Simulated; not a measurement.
## TeWSe monolayer, Janus: optical mode 3 E against strain, fitted and tested on a withheld row

System: TeWSe monolayer, Janus, 1 W, 1 Se and 1 Te in the cell. From the study “TeWSe monolayer, Janus: modes against biaxial strain in the plane of the sheet”.

Method: DFT PBEsol, scalar-relativistic, plane waves, PAW; PAW set soft_1. Settings shared by all rows: cutoff 420 eV, 9×9×1 k-mesh. These are harmonic frequencies at zero temperature: anharmonic shifts, linewidths and thermal expansion are left out. Spin-orbit coupling is left out, which can matter for the heavy elements here. The starting cell was built on a prototype and not taken from a measurement. The PAW files were made for PBE; the program adapts parts of them to the functional of the run, but their partial waves stay those of PBE, an approximation that was not tested in this session. Only the zone centre was solved, so an instability at another wavevector cannot show here. In a sheet the LO-TO splitting vanishes at the zone centre, so no such term is missing here.

Optical modes are counted from below at rest and tracked from member to member by their patterns, and modes that stay within 0.3 cm⁻¹ of each other stand once; labels, where given, are those at rest; the cell is clamped and the atoms are relaxed.

Computed values, one withheld:

```csv
strain (%),optical mode 3 E (cm⁻¹)
-3,229.61
-2,?
-1,227.73
0,226.24
1,224.42
2,222.25
3,219.76
4,216.96
5,213.86
```

**Question.** Choose a law, fit it, and give the withheld optical mode 3 E (strain = -2 %).

**Law.** A mode that keeps its pattern shifts smoothly with strain, linearly at first; a cubic holds the slope and its change. In symbols, ω = c0 + c1 x + c2 x² + c3 x³, x in %, with optical mode 3 E in cm⁻¹.

**Fit.** Least squares on 8 rows gives c0 = 226.245, c1 = -1.6587, c2 = -0.17328 and c3 = 0.0019179.

```
strain (%)  computed      fit  computed − fit
        -3    229.61  229.610           0.000
        -1    227.73  227.729           0.001
         0    226.24  226.245          -0.005
         1    224.42  224.415           0.005
         2    222.25  222.250           0.000
         3    219.76  219.761          -0.001
         4    216.96  216.960           0.000
         5    213.86  213.859           0.001
```

At zero strain the mode shifts by -1.66 cm⁻¹, or -0.733 %, for each percent of strain.

**Prediction.** At strain = -2 % the law predicts 228.854 cm⁻¹. The computed value is 228.85 cm⁻¹, within one unit of its last digit of the prediction. The row lies between fitted rows, so this is an interpolation. The miss is of the size of the rounding of the printed values.

Wall times in the study that this comes from, which may hold more runs than are used here (PBEsol, TeWSe, 3 atoms, k-mesh 9×9×1, cutoff 420 eV), all on 4 threads of Arm Neoverse V1, shared host:

| run | runs | wall time |
| --- | --- | --- |
| cell relaxation | 3 | 8.3 to 25 s each |
| DFPT phonons | 9 | 42 to 53 s each |
| relaxation of atoms | 8 | 15 to 18 s each |

[Logs are printed without paths, hosts, clocks, repeated set-up lines and the standing remarks that a program may print on its own settings, such as how far it seeks lower states.]

[Hosts, paths, dates, database ids (printed as entryN), source tags and the programs' standing remarks are cut or masked in the printed files.]
